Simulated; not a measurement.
# 5-layer 1T-CaCl2 (AA) in a perpendicular field

What dipole does a perpendicular field induce in the 5-layer 1T-CaCl2 (AA), and does the gap follow? A positive field points along +c.

Program: an electronic-structure code. Level of theory: plane-wave DFT, PBE-D3(BJ), built-in PAW. Results are calculated unless marked as measured.

This is a report of a sequence of runs, with most program output left out.

## Step 1: The structure

The cell holds 15 atoms: 10 Cl and 5 Ca. Its edges and angles: a = 3.762 Å, b = 3.762 Å, c = 88.237 Å, α = 90.0°, β = 90.0°, γ = 120.0°. Regions: layer 1: 1T-CaCl2, 3 atoms (2 Cl and 1 Ca); layer 2: 1T-CaCl2, 3 atoms (2 Cl and 1 Ca); layer 3: 1T-CaCl2, 3 atoms (2 Cl and 1 Ca); layer 4: 1T-CaCl2, 3 atoms (2 Cl and 1 Ca); layer 5: 1T-CaCl2, 3 atoms (2 Cl and 1 Ca). Vacuum lies along c.

## Step 2: Relaxing the slab

The starting cell is a guess, so the in-plane lattice and the atoms are relaxed first, with the slab cut off from its images along the normal.

File input.yaml:

```yaml
crystal:
  lattice:
    - [3.762452, 0.0, 0.0]
    - [-1.881226, 3.2583790125, 0.0]
    - [0.0, 0.0, 88.2365708043]
  atoms:
    - { symbol: Cl, position: [0.6666666667, 0.3333333333, 0.3377284467] }
    - { symbol: Ca, position: [0.0, 0.0, 0.3561296273] }
    - { symbol: Cl, position: [0.3333333333, 0.6666666667, 0.374530808] }
    - { symbol: Cl, position: [0.6666666667, 0.3333333333, 0.409663633] }
    - { symbol: Ca, position: [0.0, 0.0, 0.4280648137] }
    - { symbol: Cl, position: [0.3333333333, 0.6666666667, 0.4464659943] }
    - { symbol: Cl, position: [0.6666666667, 0.3333333333, 0.4815988193] }
    - { symbol: Ca, position: [0.0, 0.0, 0.5] }
    - { symbol: Cl, position: [0.3333333333, 0.6666666667, 0.5184011807] }
    - { symbol: Cl, position: [0.6666666667, 0.3333333333, 0.5535340057] }
    - { symbol: Ca, position: [0.0, 0.0, 0.5719351863] }
    - { symbol: Cl, position: [0.3333333333, 0.6666666667, 0.590336367] }
    - { symbol: Cl, position: [0.6666666667, 0.3333333333, 0.625469192] }
    - { symbol: Ca, position: [0.0, 0.0, 0.6438703727] }
    - { symbol: Cl, position: [0.3333333333, 0.6666666667, 0.6622715533] }
  periodic: [true, true, false]
kpoints:
  mp_grid: { grid: [12, 12, 1] }
hamiltonian:
  xc: pbe
  dispersion: d3bj
scf:
  occupations: { method: fermi_dirac, width: 0.05 }
  convergence: { dr2_threshold: 1.0e-09 }
relax:
  f_tol: 0.004
  max_steps: 90
  cell: {}
output:
  write_potential: true
  write_density: true
  volumetric_format: npy
```

Run with:

```bash
> dft run input.yaml --threads 4 --pin off --max-ram 8192MiB --backend cpu --events-out ev --progress --plain --runs-dir out
```

Elapsed: 13 min, on 4 threads of Arm Neoverse N1, shared host; peak memory 3.2 GiB.

Step by step:

| step | energy less that of the first step (eV) | largest force component (eV/Å) | volume (Å³) |
| --- | --- | --- | --- |
| 1 | 0.0000 | 0.3407 | 1081.74 |
| 2 | -0.8074 | 0.1799 | 1190.58 |
| 3 | -0.9565 | 0.0438 | 1249.61 |
| 4 | -0.9791 | 0.0272 | 1259.40 |
| 5 | -1.0001 | 0.0184 | 1262.14 |
| 6 | -1.0219 | 0.0194 | 1262.49 |
| 7 | -1.0379 | 0.0079 | 1262.66 |
| 8 | -1.0448 | 0.0073 | 1265.46 |
| 9 | -1.0454 | 0.0095 | 1268.48 |
| 10 | -1.0453 | 0.0142 | 1269.73 |
| 11 | -1.0455 | 0.0006 | 1268.91 |
| 12 | -1.0455 | 0.0004 | 1268.78 |
| 13* | -1.0502 | 0.0003 | 1268.78 |
| 14 | -1.0503 | 0.0018 | 1269.58 |
| 15 | -1.0503 | 0.0013 | 1270.08 |
| 16* | -1.0503 | 0.0013 | 1270.08 |

Relaxation steps marked * repeat the geometry before them on a plane-wave basis chosen anew for their cell, so energy and pressure can jump there. Relaxation step 10 was tried and not accepted.

The run keeps the 12 symmetry operations that it works with, so distortions that break them were not tested.

| cell as run | before | after | change |
| --- | --- | --- | --- |
| a (Å) | 3.762 | 4.077 | +8.4 % |
| b (Å) | 3.762 | 4.077 | +8.4 % |

The atoms that moved most (Å, along periodic axes as changes of fractional coordinates times the final cell, across vacuum about the mean position):

| atom | dx | dy | dz | length |
| --- | --- | --- | --- | --- |
| Cl1 | 0.000 | 0.000 | 1.417 | 1.417 |
| Cl15 | 0.000 | 0.000 | -1.417 | 1.417 |
| Ca2 | 0.000 | 0.000 | 1.208 | 1.208 |
| Ca14 | 0.000 | 0.000 | -1.208 | 1.208 |
| Cl13 | 0.000 | 0.000 | -0.991 | 0.991 |
| Cl3 | 0.000 | 0.000 | 0.991 | 0.991 |
| Cl4 | 0.000 | 0.000 | 0.829 | 0.829 |
| Cl12 | 0.000 | 0.000 | -0.829 | 0.829 |

Numbers from this step:

```
gap on the k-mesh : 5.297 eV
```

The lattice constant a goes from 3.762 to 4.077 Å.

## Step 3: Single point, field 0, start network

A sawtooth potential applies the field, turning back in the middle of the vacuum. With the dipole correction the typed value is the field outside the slab. The induced dipole is small, so the SCF threshold is tight.

The cell differs from the one that the last finished run ended in (c 88.237 → 43.802 Å).

File input.yaml:

```yaml
crystal:
  lattice:
    - [4.0768658038, 0.0, 0.0]
    - [-2.0384329019, 3.5306693539, 0.0]
    - [0.0, 0.0, 43.8020785178]
  atoms:
    - { symbol: Cl, position: [0.6666666667, 0.3333333333, 0.2054697015] }
    - { symbol: Ca, position: [0.0, 0.0, 0.2377655758] }
    - { symbol: Cl, position: [0.3333333333, 0.6666666667, 0.2698719587] }
    - { symbol: Cl, position: [0.6666666667, 0.3333333333, 0.3369455303] }
    - { symbol: Ca, position: [0.0, 0.0, 0.3690177121] }
    - { symbol: Cl, position: [0.3333333333, 0.6666666667, 0.4010850406] }
    - { symbol: Cl, position: [0.6666666667, 0.3333333333, 0.4679334081] }
    - { symbol: Ca, position: [0.0, 0.0, 0.5] }
    - { symbol: Cl, position: [0.3333333333, 0.6666666667, 0.5320665919] }
    - { symbol: Cl, position: [0.6666666667, 0.3333333333, 0.5989149594] }
    - { symbol: Ca, position: [0.0, 0.0, 0.6309822879] }
    - { symbol: Cl, position: [0.3333333333, 0.6666666667, 0.6630544697] }
    - { symbol: Cl, position: [0.6666666667, 0.3333333333, 0.7301280413] }
    - { symbol: Ca, position: [0.0, 0.0, 0.7622344242] }
    - { symbol: Cl, position: [0.3333333333, 0.6666666667, 0.7945302985] }
kpoints:
  mp_grid: { grid: [12, 12, 1] }
  band_path:
    path: [[0, 0, 0], [0.5, 0, 0], [0.33333333, 0.33333333, 0], [0, 0, 0]]
    npoints: 16
hamiltonian:
  xc: pbe
  dispersion: d3bj
scf:
  occupations: { method: fermi_dirac, width: 0.02585 }
  convergence: { dr2_threshold: 1.0e-10 }
efield:
  axis: 3
  dipole_correction: true
  ramp_position: 0.97
  ramp_width: 0.06
  amplitude: 0
output:
  dos: { projected: true, e_range: [-6, 5] }
  write_potential: true
  write_density: true
  volumetric_format: npy
  elf: true
```

Run time: 2.3 min. Hardware: 4 threads; peak memory 2.3 GiB; 9.1 min of CPU time.

Numbers from this step:

```
dipole along the normal            : -2.11e-8 e·Å
gap along the path                 : 5.297 eV
smallest direct gap along the path : 5.664 eV
ionisation energy, upper face      : 7.876 eV
electron affinity, upper face      : 2.579 eV
gap, the smaller of path and mesh  : 5.297 eV
```

The electron's electrostatic potential energy less the Fermi level oscillates, so the rows of the table below give means over windows of 5.69 Å about each position, cut where the curve ends. Its maxima inside the range that stand out by 2 % of the span (Å: eV): 13.3: 1.44, 19.0: 1.40, 24.8: 1.40, 30.5: 1.44. Its minima: 10.4: -5.17, 16.2: -5.21, 21.9: -5.22, 27.6: -5.21, 33.4: -5.17.

Running mean over a fixed 2.8 Å (it still follows the layers) of the planar mean; the ramp of the sawtooth is left out. The electron's electrostatic potential energy less the Fermi level by z; means over each step:

z (Å), electron's electrostatic potential energy less the Fermi level (eV) and a bar from the least value:
```
     6.50       3.47 ##############################
    12.19      -1.96 
    17.88      -1.98 
    23.57      -1.99 
    29.26      -1.97 
    34.95      -0.59 ########
```

The density of states has structure finer than the step of the table below, so its rows give means over 0.2 eV, whole bins alone (the curve runs from -6 to 3.32 eV). Peaks (eV: height): -4.57: 74.2, -4.48: 71.9, -3.93: 51.3, -3.85: 69.3, -3.66: 50.3, -3.55: 55.9, -3.35: 50.5.

Density of states against energy, zero at the Fermi level of the run, which the smearing sets inside the gap; means over each step:

| energy (eV) | density of states (states/eV a cell) |
| --- | --- |
| -5.2 | 0 |
| -5.0 | 1.86 |
| -4.8 | 17.0 |
| -4.6 | 34.3 |
| -4.4 | 23.1 |
| -4.2 | 23.4 |
| -4.0 | 28.2 |
| -3.8 | 41.4 |
| -3.6 | 35.9 |
| -3.4 | 39.6 |
| -3.2 | 30.0 |
| -3.0 | 19.6 |
| -2.8 | 5.24 |
| -2.6 | 0.769 |
| -2.4 | 0 |
| -2.2 | 0 |
| -2.0 | 0 |
| -1.8 | 0 |
| -1.6 | 0 |
| -1.4 | 0 |
| -1.2 | 0 |
| -1.0 | 0 |
| -0.8 | 0 |
| -0.6 | 0 |
| -0.4 | 0 |
| -0.2 | 0 |
| 0.0 | 0 |
| 0.2 | 0 |
| 0.4 | 0 |
| 0.6 | 0 |
| 0.8 | 0 |
| 1.0 | 0 |
| 1.2 | 0 |
| 1.4 | 0 |
| 1.6 | 0 |
| 1.8 | 0 |
| 2.0 | 0 |
| 2.2 | 0 |
| 2.4 | 0 |
| 2.6 | 0.315 |
| 2.8 | 5.11 |
| 3.0 | 11.5 |
| 3.2 | 18.2 |

Projected DOS per atom over height of the atomic layer and energy from the Fermi level. Layers: Cl Ca Cl Cl Ca Cl Cl Ca Cl Cl Ca Cl Cl Ca Cl from below.

Values in states/eV, 22 rows by 15 columns, each cell a mean:
```
0.03 0.11 0.03 0.03 0.11 0.03 0.03 0.10 0.03 0.03 0.11 0.03 0.03 0.11 0.03
0.00 0.01 0.00 0.00 0.02 0.00 0.00 0.02 0.00 0.00 0.02 0.00 0.00 0.01 0.00
0.00 0.00 0.00 0.00 0.00 0.00 0.00 0.00 0.00 0.00 0.00 0.00 0.00 0.00 0.00
0.00 0.00 0.00 0.00 0.00 0.00 0.00 0.00 0.00 0.00 0.00 0.00 0.00 0.00 0.00
0.00 0.00 0.00 0.00 0.00 0.00 0.00 0.00 0.00 0.00 0.00 0.00 0.00 0.00 0.00
0.00 0.00 0.00 0.00 0.00 0.00 0.00 0.00 0.00 0.00 0.00 0.00 0.00 0.00 0.00
0.00 0.00 0.00 0.00 0.00 0.00 0.00 0.00 0.00 0.00 0.00 0.00 0.00 0.00 0.00
0.00 0.00 0.00 0.00 0.00 0.00 0.00 0.00 0.00 0.00 0.00 0.00 0.00 0.00 0.00
0.00 0.00 0.00 0.00 0.00 0.00 0.00 0.00 0.00 0.00 0.00 0.00 0.00 0.00 0.00
0.00 0.00 0.00 0.00 0.00 0.00 0.00 0.00 0.00 0.00 0.00 0.00 0.00 0.00 0.00
0.00 0.00 0.00 0.00 0.00 0.00 0.00 0.00 0.00 0.00 0.00 0.00 0.00 0.00 0.00
0.00 0.00 0.00 0.00 0.00 0.00 0.00 0.00 0.00 0.00 0.00 0.00 0.00 0.00 0.00
0.00 0.00 0.00 0.00 0.00 0.00 0.00 0.00 0.00 0.00 0.00 0.00 0.00 0.00 0.00
0.00 0.00 0.00 0.00 0.00 0.00 0.00 0.00 0.00 0.00 0.00 0.00 0.00 0.00 0.00
0.55 0.00 0.69 0.73 0.00 0.72 0.74 0.00 0.74 0.72 0.00 0.73 0.69 0.00 0.55
3.14 0.02 3.35 3.20 0.03 3.22 3.22 0.03 3.22 3.22 0.03 3.20 3.35 0.02 3.14
4.56 0.05 3.49 3.54 0.05 3.54 3.49 0.05 3.49 3.54 0.05 3.54 3.49 0.05 4.56
2.69 0.07 2.38 2.75 0.09 2.80 2.71 0.09 2.71 2.80 0.09 2.75 2.38 0.07 2.69
2.21 0.32 3.01 2.57 0.27 2.47 2.61 0.27 2.61 2.47 0.27 2.57 3.01 0.32 2.21
0.38 0.11 0.60 0.74 0.15 0.77 0.76 0.15 0.76 0.77 0.15 0.74 0.60 0.11 0.38
0.00 0.00 0.00 0.00 0.00 0.00 0.00 0.00 0.00 0.00 0.00 0.00 0.00 0.00 0.00
0.00 0.00 0.00 0.00 0.00 0.00 0.00 0.00 0.00 0.00 0.00 0.00 0.00 0.00 0.00
```
Columns: height of the atomic layer (Å) from 9 to 34.8 (not evenly spaced); rows upwards: energy from the Fermi level (eV) from -5.96 to 3.31.

The electronic bands at the labelled points (eV, zero at the Fermi level of the run, which the smearing sets inside the gap):

| point | band 57 | band 58 | band 59 | band 60 | band 61 | band 62 | band 63 | band 64 |
| --- | --- | --- | --- | --- | --- | --- | --- | --- |
| Γ | -3.06 | -3.04 | -2.81 | -2.65 | 3.01 | 3.14 | 3.33 | 3.46 |
| halfway | -3.02 | -2.96 | -2.89 | -2.84 | 2.97 | 3.02 | 3.08 | 3.15 |
| M | -3.34 | -3.25 | -3.16 | -3.10 | 2.65 | 2.71 | 2.79 | 2.87 |
| halfway | -3.29 | -3.28 | -3.22 | -3.17 | 3.02 | 3.07 | 3.15 | 3.22 |
| K | -3.31 | -3.31 | -3.25 | -3.25 | 3.52 | 3.61 | 3.73 | 3.86 |
| halfway | -3.01 | -2.97 | -2.95 | -2.94 | 3.31 | 3.32 | 3.33 | 3.34 |
| Γ | -3.06 | -3.04 | -2.81 | -2.65 | 3.01 | 3.14 | 3.33 | 3.46 |

ELF in the ca plane at fractional y = 0.000, with atoms of Ca within 0.2 Å of it. It is the smooth field of the valence electrons, not physical close to the nuclei.

Ten even steps from '0' (0.00) to '9' (0.85), each cell a mean:
```
00000000000000000000018999930000000002899982
00000000000000000000004899510000000000489850
00000000000000000123320232113320002331023211
00000000000000001356763000257641004676300026
00000000000000002468886201588861015888620258
00000000000000002478886201588862015888620268
00000000000000001467875101478751014787410147
00000000000000000245541011135530003553101013
00000000000000000012101576201210001110267620
00000000000000000000006999820000000001799971
00000000000000000000029999940000000003999993
```
Columns run along c (16.0 Å, from fractional 0.04 to 0.40 of the cell), rows up along a (4.1 Å). Atoms in or near the plane, at fractional coordinates: Ca at (0.24, 0.00), Ca at (0.37, 0.00).

Electrostatic potential energy in the ca plane at fractional y = 0.000, with atoms of Ca within 0.2 Å of it. With pseudopotentials it is smooth inside the atoms' cores, unlike the true potential.

Values in eV, 6 rows by 16 columns, each cell a mean:
```
  6   6   6   6   6   6   5   1 -29 -26   1   5   5  -3 -35 -18
  6   6   6   6   6   6   6   3  -4  -3   3   6   5   2  -5  -1
  6   6   6   6   6   6   6   3   3   3   3   6   5   3   3   3
  6   6   6   6   6   6   6   3   2   2   3   6   5   3   2   3
  6   6   6   6   6   6   6   3 -10  -9   3   6   5   1 -13  -5
  6   6   6   6   6   6   5   0 -33 -31   1   5   5  -4 -39 -22
```
Columns run along c (16.0 Å, from fractional 0.04 to 0.40 of the cell; values clipped at the 3rd and 97th percentile), rows up along a (4.1 Å). Atoms in or near the plane, at fractional coordinates: Ca at (0.24, 0.00), Ca at (0.37, 0.00).

Valence density in the ca plane at fractional y = 0.000, with atoms of Ca within 0.2 Å of it. It is the smooth field of the valence electrons, not physical close to the nuclei.

Ten steps, logarithmic in the rise over the least value, from '0' (0.0 e/Å³) to '9' (6.5 e/Å³), each cell a mean:
```
00000000000000000000026899731000000002689963
00000000000000000000114677521000000012467642
00000000000000000001112343221100000111234322
00000000000000000012222111222210001222211122
00000000000000000012332111233221011233211123
00000000000000000012332111233321012233211123
00000000000000000012222111223211001222211122
00000000000000000011222222222110001122222222
00000000000000000000113565321100000111356531
00000000000000000000025888621000000002588852
00000000000000000000026999731000000003699973
```
Columns run along c (16.0 Å, from fractional 0.04 to 0.40 of the cell), rows up along a (4.1 Å). Atoms in or near the plane, at fractional coordinates: Ca at (0.24, 0.00), Ca at (0.37, 0.00).

The gap is 5.30 eV, with the valence edge 7.88 eV and the conduction edge 2.58 eV under the upper vacuum level.

## Step 4: Atoms held, field 0.1 V/Å

Changes to input.yaml since step 3:

```diff
@@ -37,5 +37,4 @@
   ramp_width: 0.06
-  amplitude: 0
+  amplitude: 0.1
 output:
-  dos: { projected: true, e_range: [-6, 5] }
   write_potential: true
@@ -43,2 +42 @@
   volumetric_format: npy
-  elf: true
```

Elapsed: 2.3 min, on 4 threads; peak memory 2 GiB; 9.2 min of CPU time.

The dipole is 0.141 e·Å, and the gap 4.752 eV.

## Step 5: Single point, field -0.1 V/Å

Changes to input.yaml since step 4:

```diff
@@ -37,3 +37,3 @@
   ramp_width: 0.06
-  amplitude: 0.1
+  amplitude: -0.1
 output:
```

Wall time 2.3 min (4 threads); peak memory 2 GiB.

The dipole is -0.141 e·Å, and the gap 4.752 eV.

## Step 6: Single point, field 0.2 V/Å

Changes to input.yaml since step 5:

```diff
@@ -37,3 +37,3 @@
   ramp_width: 0.06
-  amplitude: -0.1
+  amplitude: 0.2
 output:
```

Wall time 2.3 min (4 threads); peak memory 2 GiB.

The dipole is 0.281 e·Å, and the gap 3.927 eV.

## Step 7: Single point, field 0.3 V/Å

Changes to input.yaml since step 6:

```diff
@@ -35,5 +35,5 @@
   dipole_correction: true
-  ramp_position: 0.97
-  ramp_width: 0.06
-  amplitude: 0.2
+  ramp_position: 0.9691
+  ramp_width: 0.0617
+  amplitude: 0.3
 output:
```

Wall time 2.4 min (4 threads); peak memory 2 GiB; 9.4 min of CPU time.

The dipole is 0.422 e·Å, and the gap 3.057 eV.

## Step 8: Response, atoms held

This step: plane-wave DFT, PBE-D3(BJ), built-in PAW; response to a field along the normal, atoms held.

The dipoles give the slope, and the difference of two potentials shows where the field is screened.

This step gave:

| Property | Result |
| --- | --- |
| equivalent conductor thickness p/(ε₀AE) | 17.69 Å |
| distance between the outer atoms | 25.80 Å |

The dipole of the cell by applied field:

| applied field (V/Å) | dipole of the cell (e·Å) |
| --- | --- |
| -0.100 | -0.141 |
| 0.000 | 0 |
| 0.100 | 0.141 |
| 0.200 | 0.281 |
| 0.300 | 0.422 |

The local field over applied field oscillates, so the rows of the table below give means over windows of 5.69 Å about each position, cut where the curve ends. Its maxima inside the range that stand out by 2 % of the span (Å: value): 13.3: 0.498, 19.0: 0.495, 24.8: 0.495, 30.5: 0.498. Its minima: 10.4: 0.284, 16.2: 0.286, 21.9: 0.286, 27.6: 0.286, 33.4: 0.284.

Local field over the applied field, running mean. From the potentials at -0.1 and 0.1 V/Å; running mean over 2.8 Å. The local field over applied field by z; means over each step:

z (Å), local field over applied field and a bar from the least value:
```
     6.93      0.762 ##############################
    12.62      0.388 
    18.31      0.388 
    24.00      0.388 
    29.69      0.389 
    35.38      0.578 ###############
```

The induced electron density oscillates, so the rows of the table below give means over windows of 2.77 Å about each position, cut where the curve ends. Its maxima inside the range that stand out by 2 % of the span (Å: e/Å³ per V/Å): 8.2: 0.00334, 11.0: 9.9e-4, 14.0: 0.00290, 16.8: 0.00101, 19.7: 0.00289, 22.5: 0.00100, 25.4: 0.00286, 28.2: 9.8e-4, 31.2: 0.00289, 34.0: 0.00108. Its minima: 9.8: -0.00108, 12.6: -0.00289, 15.6: -9.8e-4, 18.4: -0.00286, 21.3: -0.00100, 24.1: -0.00289, 27.0: -0.00101, 29.8: -0.00290, 32.9: -9.9e-4, 35.6: -0.00334.

Electrons, planar mean, per unit field. Table of induced electron density by z; means over each step:

z (Å), induced electron density (e/Å³ per V/Å) and a bar from the least value:
```
     5.47    0.00007 ################
     8.24    0.00142 ##############################
    11.01   -0.00030 ############
    13.78    0.00033 ###################
    16.55   -0.00017 ##############
    19.32    0.00018 #################
    22.09   -0.00007 ###############
    24.86    0.00005 ################
    27.63    0.00000 ################
    30.40   -0.00007 ###############
    33.17    0.00010 #################
    35.94   -0.00152 
    38.71   -0.00004 ###############
```

The smaller of the gaps on the path and on the k-mesh, counted as 0 under 0.03 eV; in a wide-gap layer a fall can come from a state in the tilted vacuum. The gap by applied field:

| applied field (V/Å) | gap (eV) |
| --- | --- |
| -0.100 | 4.75 |
| 0.000 | 5.30 |
| 0.100 | 4.75 |
| 0.200 | 3.93 |
| 0.300 | 3.06 |

By hand: between -0.1 and 0.1 V/Å the dipole changes by 0.2814 e·Å, a slope of 1.407 e·Å²/V. A perfect conductor of thickness t has p = ε₀AEt, so t = 180.95 × 1.407 / 14.394 = 17.69 Å (e/ε₀ = 180.95 V·Å, A in Å²).

The induced dipole is that of a conductor 17.69 Å thick.

## Step 9: What came out

- gap without field: 5.30 eV
- ionisation energy, upper face: 7.88 eV
- electron affinity, upper face: 2.58 eV
- equivalent conductor thickness, atoms held: 17.7 Å

The induced dipole equals that of a perfect conductor 17.69 Å thick, while the outer atoms lie 25.80 Å apart; an out-of-plane ε follows only once a thickness t is chosen, by 1 − 1/ε = 17.69 Å / t. The gap goes from 5.30 eV to 3.06 eV at 0.3 V/Å. In a field the lowest empty level of a wide-gap layer can be a state in the vacuum, whose place depends on the cell. With the field reversed the gap is 4.75 eV at -0.1 V/Å. Semilocal functionals give gaps that are too small, and excitons are not included. Atoms moved by up to 1.4 Å in the relaxation, so the end structure is to be read from its coordinates and not from the name.

[Logs are printed without paths, hosts, clocks, repeated set-up lines and the standing remarks that a program may print on its own settings, such as how far it seeks lower states.]

[Hosts, paths, dates, database ids (printed as entryN), source tags and the programs' standing remarks are cut or masked in the printed files.]

[Maps of the electrostatic potential energy from the program leave out the sawtooth potential of an applied field or a dipole correction, so their vacuum need not be flat; planar profiles and work functions include it.]
